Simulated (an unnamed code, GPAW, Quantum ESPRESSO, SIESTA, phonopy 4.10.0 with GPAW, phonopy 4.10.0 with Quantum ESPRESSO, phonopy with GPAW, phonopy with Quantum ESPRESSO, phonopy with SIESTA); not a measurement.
## RbPt (P-6m2): frozen phonons in the unit cell

Aim: the zone-centre modes of RbPt (P-6m2) from the forces on displaced atoms, in more than one program.

Calculated with Quantum ESPRESSO 7.5; DFT LDA, scalar-relativistic, plane waves, JTH PAW pseudopotentials (first level).

The structure was built from a prototype and need not be the compound's stable phase.

### 1. Set-up

It takes space group P-6m2 (No. 187, hexagonal). Conventional cell: a = 3.608 Å, b = 3.608 Å, c = 5.590 Å, α = 90.00°, β = 90.00°, γ = 120.00°. Rb has 6 Pt at 3.49 Å and 6 Rb at 3.61 Å nearest. Pt has 6 Rb at 3.49 Å nearest. Farther neighbours are not listed.

### 2. A probe with smearing

A cheap run with smearing and empty bands tells whether the crystal has a gap, which sets the smearing width and the k meshes later on.

This step: DFT LDA, scalar-relativistic, plane waves, PAW; PAW set soft_1 (unnamed code).

Input file input.yaml:

```yaml
crystal:
  lattice:
    - [3.6082, 0.0, 0.0]
    - [-1.8041, 3.12479, 0.0]
    - [0.0, 0.0, 5.58954]
  atoms:
    - { symbol: Rb, position: [0.0, 0.0, 0.5] }
    - { symbol: Pt, position: [0.6666666667, 0.3333333333, 0.0] }
kpoints:
  mp_grid: { grid: [6, 6, 4] }
hamiltonian:
  xc: lda
  pseudopotentials: { kind: paw, paw: { folder: soft_1 }, xc_functional: pbe }
scf:
  occupations: { method: gaussian, width: 0.1 }
output:
  forces: true
  stress: true
  eigenvalues: true
```

On the command line:

```console
$ dft run input.yaml --threads 4 --pin off --max-ram 9216MiB --backend cpu --events-out ev --progress --plain --runs-dir out
```

Numbers of over 12 decimals in the logs are rounded to 6 here.

Log:

```text
Engine: dft, aarch64-unknown-linux-gnu
Pseudopotentials: kind: paw
Pseudopotential: Rb, paw, valence charge 9, recommended cutoff 420 eV (normal), soft_1/Rb.paw
Pseudopotential: Pt, paw, valence charge 18, recommended cutoff 420 eV (normal), soft_1/Pt.paw
Functional definition: SPW92
  exchange = slater_x
  correlation = pw_c
Crystal: 2 atoms, lattice volume = 63.021 Å³
Basis set: ecut = 420 eV, 1219 PW (Γ)
Bands: 18, of which v1, the nominal top of the filled ones, is band 14 counted from 1 (13 counted from 0)
Symmetry: 12 space group operations
Space group: P-6m2 (ITA 187), of the structure as read, at distance tolerance 4.0e-5 Å
k-points: 21 of 144 (time reversal used)
Non-local potential: Rb, projectors of the file, l = 0: 3, l = 1: 2, l = 2: 2
Non-local potential: Pt, projectors of the file, l = 0: 3, l = 1: 2, l = 2: 2, l = 3: 1
[...]
E_ewald      = -2510.450198
  E_core_change = 0.735167  (= ΣΔE_core)
  E_smearing   = -0.004610  (= −TS)
  E_closure    = 0.000000  (closes the sum)
  Σ components = -15415.269574   (vs F -15415.269574, Δ=0.00e0)
--- Forces (eV/Å), atoms counted from 1 ---
  atom   1  Rb    -0.00000000    -0.00000000     0.00000000
  atom   2  Pt    -0.00000000    -0.00000000     0.00000000
  max |Σ_I F_I| component: 9.25e-17 eV/Å
--- Stress (GPa, compression-positive) ---
       -8.772209      -0.000000      -0.000000
        0.000000      -8.772209      -0.000000
       -0.000000      -0.000000      -8.250753
  P = ⅓ Tr σ = -8.5984 GPa (-85.984 kbar)
--- Band table (eV; the first three rows and the last of 21) ---
  k-point 0: bands = [... 10 lower, 6.6135, 6.6135, 7.1172, 7.1172, 10.1753, 10.9952, 13.7220, 13.7220]
  k-point 1: bands = [... 10 lower, 6.6015, 6.6015, 7.1173, 7.1173, 8.7291, 11.7566, 13.8572, 13.8572]
  k-point 2: bands = [... 10 lower, 6.5907, 6.6555, 7.1159, 7.1159, 7.3675, 12.0222, 14.0197, 14.0197]
  k-point 20: bands = [... 10 lower, 6.5719, 6.5731, 6.6931, 8.7027, 10.6330, 11.3991, 12.5098, 12.6270]
[key lines of the parts left out:]
SCF converged after 10 iterations
Free energy (F): -15415.269574 eV
Fermi energy:    7.586750 eV
```

The job ended after 0.91 s (4 threads of Arm Neoverse V1, shared host; peak memory 0.32 GiB; 2.9 s of CPU time).

Worked out from the results:

```yaml
pressure: -8.598 GPa
volume_per_atom: 31.51 Å³
gap_on_the_k_mesh: 0 eV
```

No gap opens on this mesh, so smearing is kept; the start stands at -8.6 GPa.

### 3. Relaxing the cell, Quantum ESPRESSO LDA

A level has its own equilibrium cell, which is sought here; levels that aren't relaxed below take the first one's cell. Plane waves with JTH PAW potentials: the basis doesn't move with the atoms and converges with the cutoff.

This step: DFT LDA, scalar-relativistic, plane waves, JTH PAW pseudopotentials (Quantum ESPRESSO 7.5).

Input file relax.py:

```python
import os
import numpy as np
from ase.io import read, write
from ase.calculators.espresso import Espresso, EspressoProfile
from ase.constraints import FixSymmetry
from ase.optimize import BFGS
from ase.filters import FrechetCellFilter

def calculator(label):
    return Espresso(profile=EspressoProfile(command='mpirun -n 4 pw.x -nk 4', pseudo_dir=os.path.abspath('pseudo')), directory=label,
                    pseudopotentials={'Rb': 'Rb.upf', 'Pt': 'Pt.upf'}, kpts=(15, 15, 8),
                    input_data=dict(ecutwfc=54.0, ecutrho=270.0, occupations='smearing', smearing='fd', degauss=0.00735, conv_thr=1e-10,
                                    mixing_beta=0.7, electron_maxstep=200, tprnfor=True, tstress=True))

atoms = read('POSCAR')
atoms.set_constraint(FixSymmetry(atoms, symprec=1e-3))
atoms.calc = calculator('relax')
opt = BFGS(FrechetCellFilter(atoms), trajectory='relax.traj')
if not opt.run(fmax=0.002, steps=80):
    raise RuntimeError('relaxation not converged')
print('cell', atoms.cell.cellpar().round(4), 'volume per atom', round(atoms.get_volume() / len(atoms), 4))
```

Input file POSCAR:

```
Rb Pt
 1.0000000000000000
     3.6082000000000001    0.0000000000000000    0.0000000000000000
    -1.8041000000000000    3.1247900000000000    0.0000000000000000
     0.0000000000000000    0.0000000000000000    5.5895400000000004
 Rb  Pt 
   1   1
Direct
  0.0000000000000000  0.0000000000000000  0.5000000000000000
  0.6666666667000000  0.3333333333000000  0.0000000000000000
```

On the command line:

```console
$ python relax.py
```

Log:

```text
[clock times left out]
Step          Energy          fmax
BFGS:    0   -13053.848708        1.615289
BFGS:    1   -13053.956592        1.600438
BFGS:    2   -13054.563262        0.878630
BFGS:    3   -13054.597522        1.762233
BFGS:    4   -13054.645108        1.370951
BFGS:    5   -13054.762609        0.103993
BFGS:    6   -13054.763724        0.015772
BFGS:    7   -13054.763755        0.000679
cell [  3.0073   3.0073   5.3973  90.      90.     120.    ] volume per atom 21.1362
```

Hardware: 4 MPI ranks.

The steps of the relaxation:

```csv
step,energy less that of the first step (eV),volume (Å³)
1,0.0000,63.02
2,-0.1079,60.89
3,-0.7146,45.64
4,-0.7488,41.93
5,-0.7964,42.42
6,-0.9139,41.99
7,-0.9150,42.31
8,-0.9150,42.27
```

```csv
cell as run,before,after,change
a (Å),3.608,3.007,-16.7 %
b (Å),3.608,3.007,-16.7 %
c (Å),5.590,5.397,-3.4 %
volume (Å³/atom),31.51,21.14,-32.9 %
```

The relaxed structure:

```cif
data_structure
_symmetry_space_group_name_H-M 'P 1'
_symmetry_Int_Tables_number 1
_cell_length_a 3.0073
_cell_length_b 3.0073
_cell_length_c 5.3973
_cell_angle_alpha 90.000
_cell_angle_beta 90.000
_cell_angle_gamma 120.000
_cell_volume 42.27
loop_
_atom_site_label
_atom_site_type_symbol
_atom_site_fract_x
_atom_site_fract_y
_atom_site_fract_z
_atom_site_occupancy
Rb1 Rb 0.00000 0.00000 0.50000 1
Pt2 Pt 0.66667 0.33333 0.00000 1
```

Numbers from this step:

```yaml
volume_per_atom: 21.14 Å³
```

The cutoff is raised for this step, since the stress converges more slowly than the forces and a low one would shrink the cell.

### 4. Forces on displaced atoms, Quantum ESPRESSO LDA (own cell)

At the zone centre all cells move alike, so single atoms of the unit cell are moved, by 0.02 Å along the few directions that symmetry leaves unlike.

Input file forces.py:

```python
import os
import numpy as np
from ase.io import read, write
from ase.calculators.espresso import Espresso, EspressoProfile
from glob import glob

def calculator(label):
    return Espresso(profile=EspressoProfile(command='mpirun -n 4 pw.x -nk 4', pseudo_dir=os.path.abspath('pseudo')), directory=label,
                    pseudopotentials={'Rb': 'Rb.upf', 'Pt': 'Pt.upf'}, kpts=(15, 15, 8),
                    input_data=dict(ecutwfc=40.0, ecutrho=200.0, occupations='smearing', smearing='fd', degauss=0.00735, conv_thr=1e-10,
                                    mixing_beta=0.7, electron_maxstep=200, tprnfor=True, tstress=False))

forces = []
for name in sorted(glob('POSCAR-*')):
    atoms = read(name, format='vasp')
    atoms.calc = calculator(name.replace('POSCAR', 'disp'))
    forces.append(atoms.get_forces())
    print(name, 'energy', round(atoms.get_potential_energy(), 6), 'eV  largest force', round(float(abs(forces[-1]).max()), 5), 'eV/A', flush=True)
np.save('forces.npy', np.array(forces))
```

Input file POSCAR:

```
Rb Pt
 1.0000000000000000
     3.0072864968488267    0.0000000000000000    0.0000000000000000
    -1.5036432734244130    2.6043864882952388    0.0000000000000000
     0.0000000000000000    0.0000000000000000    5.3972990999999997
 Rb  Pt 
   1   1
Direct
  0.0000000000000000  0.0000000000000000  0.5000000000000000
  0.6666666666666667  0.3333333333333333  0.0000000000000000
```

Input file displace.py:

```python
import phonopy
from phonopy.interface.calculator import read_crystal_structure, write_supercells_with_displacements

cell, info = read_crystal_structure('POSCAR', interface_mode='vasp')
ph = phonopy.Phonopy(cell, supercell_matrix=[1, 1, 1], primitive_matrix='P')
ph.generate_displacements(distance=0.02)
write_supercells_with_displacements('vasp', ph.supercell, ph.supercells_with_displacements)
ph.save('phonopy_disp.yaml')
print(len(ph.supercells_with_displacements), 'displaced supercells of', len(ph.supercell), 'atoms')
```

On the command line:

```console
$ python displace.py
$ python forces.py
```

Log:

```text
POSCAR-001 energy -13054.759843 eV  largest force 0.07713 eV/A
POSCAR-002 energy -13054.759843 eV  largest force 0.07716 eV/A
```

The largest force component is 0.077 eV/Å. The forces are taken at 40 Ry, well under the cutoff of the relaxation, so they carry a larger basis error.

### 5. Force constants by phonopy, Quantum ESPRESSO LDA (own cell)

Forces over shifts give the constants, symmetry fills in the rest, and the drift of the forces is removed so that the acoustic modes vanish at Γ.

Input file phonons.py:

```python
import numpy as np
import phonopy

ph = phonopy.load('phonopy_disp.yaml', produce_fc=False, is_nac=False)
f = np.load('forces.npy')
ph.forces = f - f.mean(axis=1, keepdims=True)
ph.produce_force_constants()
ph.symmetrize_force_constants()
ph.run_qpoints([[0, 0, 0]])
print('THz', np.round(ph.qpoints.frequencies[0], 3))
ph.set_irreps([0, 0, 0], degeneracy_tolerance=0.05)
ph.show_irreps()
```

On the command line:

```console
$ python phonons.py
```

Log:

```text
THz [0.    0.    0.    1.122 1.122 4.261]

-------------------------------
  Irreducible representations
-------------------------------
q-point: [0. 0. 0.]
Point group: -6m2
Point group at q-point: -6m2

Original rotation matrices:

     1         2         3         4         5         6
 --------  --------  --------  --------  --------  --------
  1  0  0  -1  1  0   0 -1  0   1  0  0  -1  1  0   0 -1  0
  0  1  0  -1  0  0   1 -1  0   0  1  0  -1  0  0   1 -1  0
  0  0  1   0  0 -1   0  0  1   0  0 -1   0  0  1   0  0 -1

     7         8         9        10        11        12
 --------  --------  --------  --------  --------  --------
  0 -1  0   1  0  0  -1  1  0   0 -1  0   1  0  0  -1  1  0
 -1  0  0   1 -1  0   0  1  0  -1  0  0   1 -1  0   0  1  0
  0  0 -1   0  0  1   0  0 -1   0  0  1   0  0 -1   0  0  1

Transformation matrix:

 1.000 -0.000  0.000
 0.000  1.000  0.000
 0.000  0.000  1.000

Rotation matrices after transformation matrix:

     E        S3        C3        sgh       C3        S3
 --------  --------  --------  --------  --------  --------
  1  0  0  -1  1  0   0 -1  0   1  0  0  -1  1  0   0 -1  0
  0  1  0  -1  0  0   1 -1  0   0  1  0  -1  0  0   1 -1  0
  0  0  1   0  0 -1   0  0  1   0  0 -1   0  0  1   0  0 -1

    C'2       sgv       C'2       sgv       C'2       sgv
 --------  --------  --------  --------  --------  --------
  0 -1  0   1  0  0  -1  1  0   0 -1  0   1  0  0  -1  1  0
 -1  0  0   1 -1  0   0  1  0  -1  0  0   1 -1  0   0  1  0
  0  0 -1   0  0  1   0  0 -1   0  0  1   0  0 -1   0  0  1

Character table:

  1 (  -0.000): Not found. Try adjusting tolerance value in IRREPS.
    ( 3,   0.0) ( 2, 180.0) ( 0,   0.0) ( 1,   0.0) ( 0,   0.0) ( 2, 180.0)
    ( 1, 180.0) ( 1,   0.0) ( 1, 180.0) ( 1,   0.0) ( 1, 180.0) ( 1,   0.0)

  4 (   1.122): E'
    ( 2,   0.0) ( 1, 180.0) ( 1, 180.0) ( 2,   0.0) ( 1, 180.0) ( 1, 180.0)
    ( 0,   0.0) ( 0,   0.0) ( 0,   0.0) ( 0,   0.0) ( 0,   0.0) ( 0,   0.0)

  6 (   4.261): A2''
    ( 1,   0.0) ( 1, 180.0) ( 1,   0.0) ( 1, 180.0) ( 1,   0.0) ( 1, 180.0)
    ( 1, 180.0) ( 1,   0.0) ( 1, 180.0) ( 1,   0.0) ( 1, 180.0) ( 1,   0.0)
```

Numbers from this step:

| Quantity | Value |
| --- | --- |
| highest optical zone-centre mode (no LO-TO term) | 142.1 cm⁻¹ |
| lowest optical zone-centre mode | 37.44 cm⁻¹ |

No LO-TO term; unit eigenvectors of the mass-weighted matrix. Modes at Γ, with each element's share of the kinetic energy:

```csv
mode,frequency (cm⁻¹),Rb %,Pt %
1,0.0,30,70
2,0.0,30,70
3,0.0,30,70
4,37.4,70,30
5,37.4,70,30
6,142.1,70,30
```

Displacements in mode 5 (37.4 cm⁻¹), the largest set to 1:
```
Rb1  1.00  0.00  0.00
Pt2 -0.44  0.00  0.00
```

Displacements in mode 6 (142.1 cm⁻¹), the largest set to 1:
```
Rb1  0.00  0.00  1.00
Pt2  0.00  0.00 -0.44
```

The lowest optical mode at Γ lies at 37 cm⁻¹.

### 6. Displaced cells, GPAW LDA

Plane waves don't move with the atoms and converge with the cutoff; the PAW setups add fixed atomic parts.

This step: DFT LDA, scalar-relativistic, plane waves, GPAW PAW setups (GPAW 26.7.0).

Input file forces.py:

```python
import os
import numpy as np
from ase.io import read, write
from gpaw import GPAW, PW, FermiDirac
from glob import glob
from ase.parallel import parprint, world

def calculator(label):
    return GPAW(mode=PW(600), xc='LDA', kpts={'size': (18, 18, 8), 'gamma': True}, occupations=FermiDirac(0.1),
                convergence={'forces': 1e-4, 'density': 1e-7}, maxiter=200, txt=label + '.txt')

forces = []
for name in sorted(glob('POSCAR-*')):
    atoms = read(name, format='vasp')
    atoms.calc = calculator(name.replace('POSCAR', 'disp'))
    forces.append(atoms.get_forces())
    parprint(name, 'energy', round(atoms.get_potential_energy(), 6), 'eV  largest force', round(float(abs(forces[-1]).max()), 5), 'eV/A', flush=True)
if world.rank == 0:
    np.save('forces.npy', np.array(forces))
```

POSCAR is that of step 4.

displace.py is that of step 4.

On the command line:

```console
$ python displace.py
$ mpirun -n 4 gpaw python forces.py
```

Log:

```text
POSCAR-001 energy -8.066408 eV  largest force 0.07179 eV/A
POSCAR-002 energy -8.066408 eV  largest force 0.07179 eV/A
```

Worked out from the results:

| Quantity | Value |
| --- | --- |
| net force left over, by displaced cell | 0, 0 eV/Å |

The largest force component is 0.072 eV/Å.

### 7. Force constants by phonopy, GPAW LDA

phonons.py is that of step 5.

On the command line:

```console
$ python phonons.py
```

Log:

```text
THz [0.    0.    0.    1.044 1.044 4.111]

-------------------------------
  Irreducible representations
-------------------------------
q-point: [0. 0. 0.]
Point group: -6m2
Point group at q-point: -6m2

Original rotation matrices:

     1         2         3         4         5         6
 --------  --------  --------  --------  --------  --------
  1  0  0  -1  1  0   0 -1  0   1  0  0  -1  1  0   0 -1  0
  0  1  0  -1  0  0   1 -1  0   0  1  0  -1  0  0   1 -1  0
  0  0  1   0  0 -1   0  0  1   0  0 -1   0  0  1   0  0 -1

     7         8         9        10        11        12
 --------  --------  --------  --------  --------  --------
  0 -1  0   1  0  0  -1  1  0   0 -1  0   1  0  0  -1  1  0
 -1  0  0   1 -1  0   0  1  0  -1  0  0   1 -1  0   0  1  0
  0  0 -1   0  0  1   0  0 -1   0  0  1   0  0 -1   0  0  1

Transformation matrix:

 1.000 -0.000  0.000
 0.000  1.000  0.000
 0.000  0.000  1.000

Rotation matrices after transformation matrix:

     E        S3        C3        sgh       C3        S3
 --------  --------  --------  --------  --------  --------
  1  0  0  -1  1  0   0 -1  0   1  0  0  -1  1  0   0 -1  0
  0  1  0  -1  0  0   1 -1  0   0  1  0  -1  0  0   1 -1  0
  0  0  1   0  0 -1   0  0  1   0  0 -1   0  0  1   0  0 -1

    C'2       sgv       C'2       sgv       C'2       sgv
 --------  --------  --------  --------  --------  --------
  0 -1  0   1  0  0  -1  1  0   0 -1  0   1  0  0  -1  1  0
 -1  0  0   1 -1  0   0  1  0  -1  0  0   1 -1  0   0  1  0
  0  0 -1   0  0  1   0  0 -1   0  0  1   0  0 -1   0  0  1

Character table:

  1 (  -0.000): Not found. Try adjusting tolerance value in IRREPS.
    ( 3,   0.0) ( 2, 180.0) ( 0,   0.0) ( 1,   0.0) ( 0,   0.0) ( 2, 180.0)
    ( 1, 180.0) ( 1,   0.0) ( 1, 180.0) ( 1,   0.0) ( 1, 180.0) ( 1,   0.0)

  4 (   1.044): E'
    ( 2,   0.0) ( 1, 180.0) ( 1, 180.0) ( 2,   0.0) ( 1, 180.0) ( 1, 180.0)
    ( 0,   0.0) ( 0,   0.0) ( 0,   0.0) ( 0,   0.0) ( 0,   0.0) ( 0,   0.0)

  6 (   4.111): A2''
    ( 1,   0.0) ( 1, 180.0) ( 1,   0.0) ( 1, 180.0) ( 1,   0.0) ( 1, 180.0)
    ( 1, 180.0) ( 1,   0.0) ( 1, 180.0) ( 1,   0.0) ( 1, 180.0) ( 1,   0.0)
```

Numbers from this step:

```
highest optical zone-centre mode (no LO-TO term) : 137.1 cm⁻¹
lowest optical zone-centre mode                  : 34.83 cm⁻¹
```

No LO-TO term; unit eigenvectors of the mass-weighted matrix. The modes at Γ (shares of kinetic energy by element, %):

```csv
mode,frequency (cm⁻¹),Rb %,Pt %
1,0.0,30,70
2,0.0,30,70
3,0.0,30,70
4,34.8,70,30
5,34.8,70,30
6,137.1,70,30
```

The highest optical mode goes from 142 cm⁻¹ in the first level to 137 cm⁻¹ in the same cell.

### 8. Side by side: Quantum ESPRESSO LDA JTH PAW 40 (own cell) and GPAW LDA 600

Modes are matched by rank at each shared wavevector, so modes of unlike symmetry can be paired where their order differs.

Numbers from this step:

- root-mean-square difference: 3.6 cm⁻¹
- largest difference: 5.02 cm⁻¹

Mode numbers are those of the first run; the acoustic modes at Γ are left out. Frequencies side by side, by row:

```csv
q (reciprocal lattice),mode,Quantum ESPRESSO LDA JTH PAW 40 (own cell) (cm⁻¹),GPAW LDA 600 (cm⁻¹)
0 0 0,4,37.44,34.83
0 0 0,5,37.44,34.83
0 0 0,6,142.1,137.1
```

The largest difference on the solved modes is 5.0 cm⁻¹, 3.5 % of the first level's highest frequency, between 142 and 137 cm⁻¹ as paired by rank.

(Part 1 of 2 ends here.)

[Host names and launcher messages were left out of these logs when they were recorded.]

[Logs are printed without paths, hosts, clocks, repeated set-up lines and the standing remarks that a program may print on its own settings, such as how far it seeks lower states.]

[Hosts, paths, dates, database ids (printed as entryN), source tags and the programs' standing remarks are cut or masked in the printed files.]
